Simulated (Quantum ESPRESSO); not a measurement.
# Collinear magnetic orders of FePt (Tetraferroplatinum) with Quantum ESPRESSO

Wanted: the moments of FePt (Tetraferroplatinum) and the energy of each order that was tried.

Method: LDA; plane waves with GBRV 1.5 LDA potentials, no spin-orbit coupling, in Quantum ESPRESSO 7.5.

### Step 1. Starting point

Symmetry: P4/mmm, No. 123, tetragonal system. The conventional cell has a = 2.724 Å, b = 2.724 Å, c = 3.720 Å, α = 90.00°, β = 90.00°, γ = 90.00°. Nearest to Fe lie 8 Pt at 2.68 Å and 4 Fe at 2.72 Å. Pt has 8 Fe at 2.68 Å and 4 Pt at 2.72 Å nearest. Farther neighbours are not listed.

The cell comes from the Crystallography Open Database.

### Step 2. Run 1 (ferro +)

The signs are those of the starting moments on the seeded atoms, the atoms that are given a moment.

pw.in

```
&CONTROL
  calculation = 'scf'
  prefix = 'pwscf'
  outdir = './tmp'
  pseudo_dir = './pseudo'
  disk_io = 'nowf'
/
&SYSTEM
  ibrav = 0
  nat = 2
  ntyp = 2
  ecutwfc = 40
  ecutrho = 280
  nbnd = 24
  occupations = 'smearing'
  smearing = 'fd'
  degauss = 0.00734986
  nspin = 2
  starting_magnetization(1) = 0.175
  starting_magnetization(2) = 0
/
&ELECTRONS
  conv_thr = 4d-09
  electron_maxstep = 150
  mixing_beta = 0.3
/
ATOMIC_SPECIES
Fe     55.8450 fe_lda_v1.5.uspp.F.UPF
Pt    195.0840 pt_lda_v1.4.uspp.F.UPF
CELL_PARAMETERS angstrom
   2.7235000000    0.0000000000    0.0000000000
   0.0000000000    2.7235000000    0.0000000000
   0.0000000000    0.0000000000    3.7200000000
ATOMIC_POSITIONS crystal
Fe      0.0000000000    0.0000000000    0.0000000000
Pt      0.5000000000    0.5000000000    0.5000000000
K_POINTS automatic
10 10 10 0 0 0
```

The run is started by

```
$ OMP_NUM_THREADS=1 mpirun -n 4 pw.x -nk 4 -in pw.in > pw.out
```

The log of the run:

```text
Program PWSCF v.7.5 starts

     Message from routine setup:
     using ibrav=0 with symmetry is DISCOURAGED, use correct ibrav instead

     K-points division:     npool     =       4
     Subspace diagonalization in iterative solution of the eigenvalue problem:

     G-vector sticks info
     --------------------
     sticks:   dense  smooth     PW     G-vecs:    dense   smooth      PW
     Sum         593     341    109                14725     6385    1205

     Using Slab Decomposition

     bravais-lattice index     =            0
     lattice parameter (alat)  =       5.1467  a.u.
     unit-cell volume          =     186.2063 (a.u.)^3
     number of atoms/cell      =            2
     number of atomic types    =            2
     number of electrons       =        32.00
     number of Kohn-Sham states=           24
     kinetic-energy cutoff     =      40.0000  Ry
     charge density cutoff     =     280.0000  Ry
     scf convergence threshold =      4.0E-09
     mixing beta               =       0.3000
     number of iterations used =            8  plain     mixing
     Exchange-correlation=  SLA  PZ   NOGX NOGC
                           (   1   1   0   0   0   0   0)

     celldm(1)=   5.146669  celldm(2)=   0.000000  celldm(3)=   0.000000
     celldm(4)=   0.000000  celldm(5)=   0.000000  celldm(6)=   0.000000

     crystal axes: (cart. coord. in units of alat)
               a(1) = (   1.000000   0.000000   0.000000 )
               a(2) = (   0.000000   1.000000   0.000000 )
               a(3) = (   0.000000   0.000000   1.365889 )

     reciprocal axes: (cart. coord. in units 2 pi/alat)
               b(1) = (  1.000000  0.000000  0.000000 )
               b(2) = (  0.000000  1.000000  0.000000 )
               b(3) = (  0.000000  0.000000  0.732124 )

     PseudoPot. # 1 for Fe read from file:
     fe_lda_v1.5.uspp.F.UPF
     Pseudo is Ultrasoft + core correction, Zval = 16.0
     Generated by new atomic code, or converted to UPF format
     Using radial grid of  861 points,  6 beta functions with:
                l(1) =   0
                l(2) =   0
                l(3) =   1
                l(4) =   1
                l(5) =   2
                l(6) =   2
     Q(r) pseudized with  8 coefficients,  rinner =    1.000   1.000   1.000
                                                       1.000   1.000

     PseudoPot. # 2 for Pt read from file:
     pt_lda_v1.4.uspp.F.UPF
     Pseudo is Ultrasoft + core correction, Zval = 16.0
     Generated by new atomic code, or converted to UPF format
     Using radial grid of  985 points,  6 beta functions with:
                l(1) =   0
                l(2) =   0
                l(3) =   1
                l(4) =   1
                l(5) =   2
                l(6) =   2
     Q(r) pseudized with  8 coefficients,  rinner =    1.300   1.300   1.300
                                                       1.300   1.300

     atomic species   valence    mass     pseudopotential
     Fe               16.00    55.84500     Fe( 1.00)
     Pt               16.00   195.08400     Pt( 1.00)

     Starting magnetic structure
     atomic species   magnetization
     Fe              0.175
     Pt              0.000

     16 Sym. Ops., with inversion, found

   Cartesian axes

     site n.     atom                  positions (alat units)
         1        Fe     tau(   1) = (   0.0000000   0.0000000   0.0000000  )
         2        Pt     tau(   2) = (   0.5000000   0.5000000   0.6829447  )

     number of k points=   126  Fermi-Dirac smearing, width (Ry)=  0.0073

     Number of k-points >= 100: set verbosity='high' to print them.

     Dense  grid:    14725 G-vectors     FFT dimensions: (  27,  27,  40)

     Smooth grid:     6385 G-vectors     FFT dimensions: (  24,  24,  30)

     Check: negative core charge=   -0.000027
     Generating pointlists ...
     new r_m :   0.4055 (alat units)  2.0870 (a.u.) for type    1
     new r_m :   0.4055 (alat units)  2.0870 (a.u.) for type    2

     Initial potential from superposition of free atoms

     starting charge      30.5000, renormalised to      32.0000

     negative rho (up, down):  9.659E-02 9.666E-02
     Starting wfcs are   25 randomized atomic wfcs

     Self-consistent Calculation

     iteration #  1     ecut=    40.00 Ry     beta= 0.30
     Davidson diagonalization with overlap
     ethr =  1.00E-02,  avg # of iterations =  4.2

     negative rho (up, down):  8.945E-02 8.943E-02

     total energy              =    -458.61509464 Ry
     estimated scf accuracy    <       8.21441606 Ry

     total magnetization       =     0.72 Bohr mag/cell
     absolute magnetization    =     0.91 Bohr mag/cell

     iteration #  2     ecut=    40.00 Ry     beta= 0.30
     Davidson diagonalization with overlap
     ethr =  1.00E-02,  avg # of iterations =  2.1

     negative rho (up, down):  9.011E-02 9.007E-02

     total energy              =    -460.06970984 Ry
     estimated scf accuracy    <      14.24313036 Ry

     total magnetization       =     0.73 Bohr mag/cell
     absolute magnetization    =     0.80 Bohr mag/cell

     iteration #  3     ecut=    40.00 Ry     beta= 0.30
     Davidson diagonalization with overlap
     ethr =  1.00E-02,  avg # of iterations =  2.1

     negative rho (up, down):  8.964E-02 8.883E-02

     total energy              =    -461.08175248 Ry
     estimated scf accuracy    <       0.28111868 Ry

     total magnetization       =     2.83 Bohr mag/cell
     absolute magnetization    =     2.86 Bohr mag/cell

     [... further iterations left out ...]

     iteration # 12     ecut=    40.00 Ry     beta= 0.30
     Davidson diagonalization with overlap
     ethr =  3.06E-08,  avg # of iterations =  1.1

     negative rho (up, down):  8.918E-02 8.537E-02

     total energy              =    -461.13521883 Ry
     estimated scf accuracy    <       0.00000168 Ry

     total magnetization       =     3.28 Bohr mag/cell
     absolute magnetization    =     3.39 Bohr mag/cell

     iteration # 13     ecut=    40.00 Ry     beta= 0.30
     Davidson diagonalization with overlap
     ethr =  5.26E-09,  avg # of iterations =  1.3

     negative rho (up, down):  8.918E-02 8.537E-02

     total energy              =    -461.13521898 Ry
     estimated scf accuracy    <       0.00000004 Ry

     total magnetization       =     3.28 Bohr mag/cell
     absolute magnetization    =     3.39 Bohr mag/cell

     iteration # 14     ecut=    40.00 Ry     beta= 0.30
     Davidson diagonalization with overlap
     ethr =  1.26E-10,  avg # of iterations =  3.3

     negative rho (up, down):  8.918E-02 8.537E-02

     total energy              =    -461.13521899 Ry
     estimated scf accuracy    <          5.9E-09 Ry

     total magnetization       =     3.28 Bohr mag/cell
     absolute magnetization    =     3.39 Bohr mag/cell

     iteration # 15     ecut=    40.00 Ry     beta= 0.30
     Davidson diagonalization with overlap
     ethr =  1.84E-11,  avg # of iterations =  1.8

     negative rho (up, down):  8.918E-02 8.537E-02

     Magnetic moment per site  (integrated on atomic sphere of radius R)
     atom   1 (R=0.406)  charge= 14.7373  magn=  2.9155
     atom   2 (R=0.406)  charge= 13.7915  magn=  0.3897

     End of self-consistent calculation

     Number of k-points >= 100: set verbosity='high' to print the bands.

     the Fermi energy is    19.5680 ev

!    total energy              =    -461.13521899 Ry
     estimated scf accuracy    <          9.4E-11 Ry
     smearing contrib. (-TS)   =      -0.00352577 Ry
     internal energy E=F+TS    =    -461.13169322 Ry

     The total energy is F=E-TS. E is the sum of the following terms:
     one-electron contribution =    -144.52079468 Ry
     hartree contribution      =      95.29152708 Ry
     xc contribution           =     -85.62901440 Ry
     ewald contribution        =    -326.27341122 Ry

     total magnetization       =     3.28 Bohr mag/cell
     absolute magnetization    =     3.39 Bohr mag/cell

     convergence has been achieved in  15 iterations

=------------------------------------------------------------------------------=
   JOB DONE.
=------------------------------------------------------------------------------=
```

Wall time 18 s (4 MPI ranks of Intel Xeon Platinum 8488C (Sapphire Rapids), shared host); peak memory 0.36 GiB; 72 s of CPU time.

Spin moment in the atom's sphere by atom:

```
atom  spin moment in the atom's sphere (μB)
 Fe1                                   2.92
 Pt2                                   0.39
```

This step gave:

```
smearing term TS       : 0.04797 eV
magnetization          : 3.281 μB
absolute magnetization : 3.389 μB
final state            : ferromagnetic
```

Spin density in the ac plane at fractional y = 0.000, with atoms of Fe within 0.2 Å of it.

Ten even steps from '0' (0.0 e/Å³) to '9' (6.7 e/Å³), each cell a mean:
```
85200000000137
43100000000024
11000000000001
00000000000000
00000000000000
00000000000000
00000000000000
00000000000000
00000000000000
00000000000000
00000000000000
00000000000000
00000000000000
00000000000000
00000000000000
00000000000000
11000000000001
43100000000024
85200000000137
97300000000149
```
Columns run along a (2.7 Å), rows up along c (3.7 Å). Atoms in or near the plane, at fractional coordinates: Fe at (0.00, 0.00).

Valence density in the ac plane at fractional y = 0.000, with atoms of Fe within 0.2 Å of it. It is the smooth field of the valence electrons, not physical close to the nuclei.

Ten steps, logarithmic in the rise over the least value, from '_' (0 e/Å³) to '@' (24 e/Å³), each cell a mean:
```
@@@@%%++::..______..--**@@@@
@@%%**==::..______..--++##%%
**++==::..________..::--++**
----::....__________..::::--
........______________......
____________________________
__________........__________
__________..........________
________............________
________............________
________............________
__________..........________
__________........__________
____________________________
........______________......
----::....__________..::::--
**++==::..________..::--++**
@@%%**==::..______..--++##%%
@@@@%%++::..______..--**@@@@
@@@@%%++--..____..::==##@@@@
```
Columns run along a (2.7 Å), rows up along c (3.7 Å). Atoms in or near the plane, at fractional coordinates: Fe at (0.00, 0.00).

### Step 3. Run 2 (antiferro q=(0,1/2,0) +−)

The cell is doubled to 4 atoms to hold this order. The wavevector q is in fractions of the reciprocal vectors of the crystal's primitive cell, as the cells of these inputs are built from it; moments change sign between cells as cos(2π q·R).

pw.in

```
&CONTROL
  calculation = 'scf'
  prefix = 'pwscf'
  outdir = './tmp'
  pseudo_dir = './pseudo'
  disk_io = 'nowf'
/
&SYSTEM
  ibrav = 0
  nat = 4
  ntyp = 3
  ecutwfc = 40
  ecutrho = 280
  nbnd = 42
  occupations = 'smearing'
  smearing = 'fd'
  degauss = 0.00734986
  nspin = 2
  starting_magnetization(1) = 0.175
  starting_magnetization(2) = -0.175
  starting_magnetization(3) = 0
/
&ELECTRONS
  conv_thr = 8d-09
  electron_maxstep = 150
  mixing_beta = 0.3
/
ATOMIC_SPECIES
Fe1    55.8450 fe_lda_v1.5.uspp.F.UPF
Fe2    55.8450 fe_lda_v1.5.uspp.F.UPF
Pt    195.0840 pt_lda_v1.4.uspp.F.UPF
CELL_PARAMETERS angstrom
   2.7235000000    0.0000000000    0.0000000000
   0.0000000000    5.4470000000    0.0000000000
   0.0000000000    0.0000000000    3.7200000000
ATOMIC_POSITIONS crystal
Fe1     0.0000000000    0.0000000000    0.0000000000
Fe2     0.0000000000    0.5000000000    0.0000000000
Pt      0.5000000000    0.2500000000    0.5000000000
Pt      0.5000000000    0.7500000000    0.5000000000
K_POINTS automatic
10 5 10 0 0 0
```

The log of the run:

```text
[banner, memory and clock lines left out]
Program PWSCF v.7.5 starts

     Message from routine setup:
     using ibrav=0 with symmetry is DISCOURAGED, use correct ibrav instead

     bravais-lattice index     =            0
     lattice parameter (alat)  =       5.1467  a.u.
     unit-cell volume          =     372.4125 (a.u.)^3
     number of atoms/cell      =            4
     number of atomic types    =            3
     number of electrons       =        64.00
     number of Kohn-Sham states=           42
     kinetic-energy cutoff     =      40.0000  Ry
     charge density cutoff     =     280.0000  Ry
     scf convergence threshold =      8.0E-09
     mixing beta               =       0.3000
     number of iterations used =            8  plain     mixing
     Exchange-correlation=  SLA  PZ   NOGX NOGC
                           (   1   1   0   0   0   0   0)

     celldm(1)=   5.146669  celldm(2)=   0.000000  celldm(3)=   0.000000
     celldm(4)=   0.000000  celldm(5)=   0.000000  celldm(6)=   0.000000

     crystal axes: (cart. coord. in units of alat)
               a(1) = (   1.000000   0.000000   0.000000 )
               a(2) = (   0.000000   2.000000   0.000000 )
               a(3) = (   0.000000   0.000000   1.365889 )

     reciprocal axes: (cart. coord. in units 2 pi/alat)
               b(1) = (  1.000000  0.000000  0.000000 )
               b(2) = (  0.000000  0.500000  0.000000 )
               b(3) = (  0.000000  0.000000  0.732124 )

     PseudoPot. # 1 for Fe read from file:
     fe_lda_v1.5.uspp.F.UPF
     Pseudo is Ultrasoft + core correction, Zval = 16.0

     PseudoPot. # 2 for Fe read from file:
     fe_lda_v1.5.uspp.F.UPF
     Pseudo is Ultrasoft + core correction, Zval = 16.0

     PseudoPot. # 3 for Pt read from file:
     pt_lda_v1.4.uspp.F.UPF
     Pseudo is Ultrasoft + core correction, Zval = 16.0

     atomic species   valence    mass     pseudopotential
     Fe1              16.00    55.84500     Fe( 1.00)
     Fe2              16.00    55.84500     Fe( 1.00)
     Pt               16.00   195.08400     Pt( 1.00)

     Starting magnetic structure
     atomic species   magnetization
     Fe1             0.175
     Fe2            -0.175
     Pt              0.000

      8 Sym. Ops., with inversion, found

   Cartesian axes

     site n.     atom                  positions (alat units)
         1        Fe1    tau(   1) = (   0.0000000   0.0000000   0.0000000  )
         2        Fe2    tau(   2) = (   0.0000000   1.0000000   0.0000000  )
         3        Pt     tau(   3) = (   0.5000000   0.5000000   0.6829447  )
         4        Pt     tau(   4) = (   0.5000000   1.5000000   0.6829447  )

     number of k points=   108  Fermi-Dirac smearing, width (Ry)=  0.0073

     Number of k-points >= 100: set verbosity='high' to print them.

     Dense  grid:    29465 G-vectors     FFT dimensions: (  27,  60,  40)

     Smooth grid:    12725 G-vectors     FFT dimensions: (  24,  45,  30)

     Check: negative core charge=   -0.000028
     Generating pointlists ...
     new r_m :   0.4055 (alat units)  2.0870 (a.u.) for type    1
     new r_m :   0.4055 (alat units)  2.0870 (a.u.) for type    2
     new r_m :   0.4055 (alat units)  2.0870 (a.u.) for type    3

     Initial potential from superposition of free atoms

     starting charge      61.0000, renormalised to      64.0000

     negative rho (up, down):  1.919E-01 1.919E-01
     Starting wfcs are   50 randomized atomic wfcs

     Self-consistent Calculation

     iteration #  1     ecut=    40.00 Ry     beta= 0.30
     Davidson diagonalization with overlap
     ethr =  1.00E-02,  avg # of iterations =  2.3

     negative rho (up, down):  1.771E-01 1.771E-01

     total energy              =    -916.99470473 Ry
     estimated scf accuracy    <      16.89793041 Ry

     total magnetization       =     0.00 Bohr mag/cell
     absolute magnetization    =     1.78 Bohr mag/cell

     iteration #  2     ecut=    40.00 Ry     beta= 0.30
     Davidson diagonalization with overlap
     ethr =  1.00E-02,  avg # of iterations =  2.9

     negative rho (up, down):  1.782E-01 1.782E-01

     total energy              =    -920.26866594 Ry
     estimated scf accuracy    <      29.14262061 Ry

     total magnetization       =     0.00 Bohr mag/cell
     absolute magnetization    =     1.93 Bohr mag/cell

     [... further iterations left out ...]

     iteration # 16     ecut=    40.00 Ry     beta= 0.30
     Davidson diagonalization with overlap
     ethr =  3.18E-11,  avg # of iterations =  2.1

     negative rho (up, down):  1.719E-01 1.719E-01

     total energy              =    -922.27017191 Ry
     estimated scf accuracy    <       0.00000001 Ry

     total magnetization       =     0.00 Bohr mag/cell
     absolute magnetization    =     5.99 Bohr mag/cell

     iteration # 17     ecut=    40.00 Ry     beta= 0.30
     Davidson diagonalization with overlap
     ethr =  2.14E-11,  avg # of iterations =  1.1

     negative rho (up, down):  1.719E-01 1.719E-01

     Magnetic moment per site  (integrated on atomic sphere of radius R)
     atom   1 (R=0.406)  charge= 14.7404  magn=  2.8341
     atom   2 (R=0.406)  charge= 14.7403  magn= -2.8341
     atom   3 (R=0.406)  charge= 13.7808  magn=  0.0000
     atom   4 (R=0.406)  charge= 13.7808  magn=  0.0000

     End of self-consistent calculation

     Number of k-points >= 100: set verbosity='high' to print the bands.

     the Fermi energy is    19.7484 ev

!    total energy              =    -922.27017191 Ry
     estimated scf accuracy    <          1.7E-09 Ry
     smearing contrib. (-TS)   =      -0.00957253 Ry
     internal energy E=F+TS    =    -922.26059937 Ry

     The total energy is F=E-TS. E is the sum of the following terms:
     one-electron contribution =    -288.91110663 Ry
     hartree contribution      =     190.39545774 Ry
     xc contribution           =    -171.19812804 Ry
     ewald contribution        =    -652.54682244 Ry

     total magnetization       =    -0.00 Bohr mag/cell
     absolute magnetization    =     5.99 Bohr mag/cell

     convergence has been achieved in  17 iterations
```

Run time: 68 s. Hardware: 4 MPI ranks; peak memory 0.6 GiB; 4.5 min of CPU time.

Spin moment in the atom's sphere by atom:

```
atom  spin moment in the atom's sphere (μB)
 Fe1                                   2.83
 Fe2                                  -2.83
 Pt3                                   0.00
 Pt4                                   0.00
```

Read from the output:

```
smearing term TS       : 0.1302 eV
magnetization          : 0 μB
absolute magnetization : 5.994 μB
final state            : antiferromagnetic
```

Spin density in the bc plane at fractional x = 0.000, with atoms of Fe within 0.2 Å of it.

Ten even steps from '_' (-5.7 e/Å³) to '@' (5.7 e/Å³), each cell a mean:
```
%%**++++====--..::====++++++##
++++++++==============++++++++
++++++==++============++++++++
++++====++++======++++++====++
========++++++++++++++++======
++======++++++==++++++++======
++++====++++========++++==++++
++++++++==============++++++++
**++++++======----====++++++**
@@**++++====--__..====++++++%%
```
Columns run along b (5.4 Å), rows up along c (3.7 Å). Atoms in or near the plane, at fractional coordinates: Fe at (0.00, 0.00), Fe at (0.50, 0.00).

Valence density in the bc plane at fractional x = 0.000, with atoms of Fe within 0.2 Å of it. It is the smooth field of the valence electrons, not physical close to the nuclei.

Ten steps, logarithmic in the rise over the least value, from '0' (0 e/Å³) to '9' (22 e/Å³), each cell a mean:
```
972002799510159
531001354200024
110000111000001
000110000011100
001111000011100
001111000011100
000110000001000
321001232100012
852002587310137
983003899510159
```
Columns run along b (5.4 Å), rows up along c (3.7 Å). Atoms in or near the plane, at fractional coordinates: Fe at (0.00, 0.00), Fe at (0.50, 0.00).

(Part 1 of 2 ends here.)

[Logs and program files are shortened in this print: banners, set-up blocks, solver, clock and traceback lines can be left out without a mark of their own.]

[Logs are printed without paths, hosts, clocks, repeated set-up lines and the standing remarks that a program may print on its own settings, such as how far it seeks lower states.]

[Hosts, paths, dates, database ids (printed as entryN), source tags and the programs' standing remarks are cut or masked in the printed files.]

[Where a cell is said to come from a database of computed structures, the database is the Materials Project.]
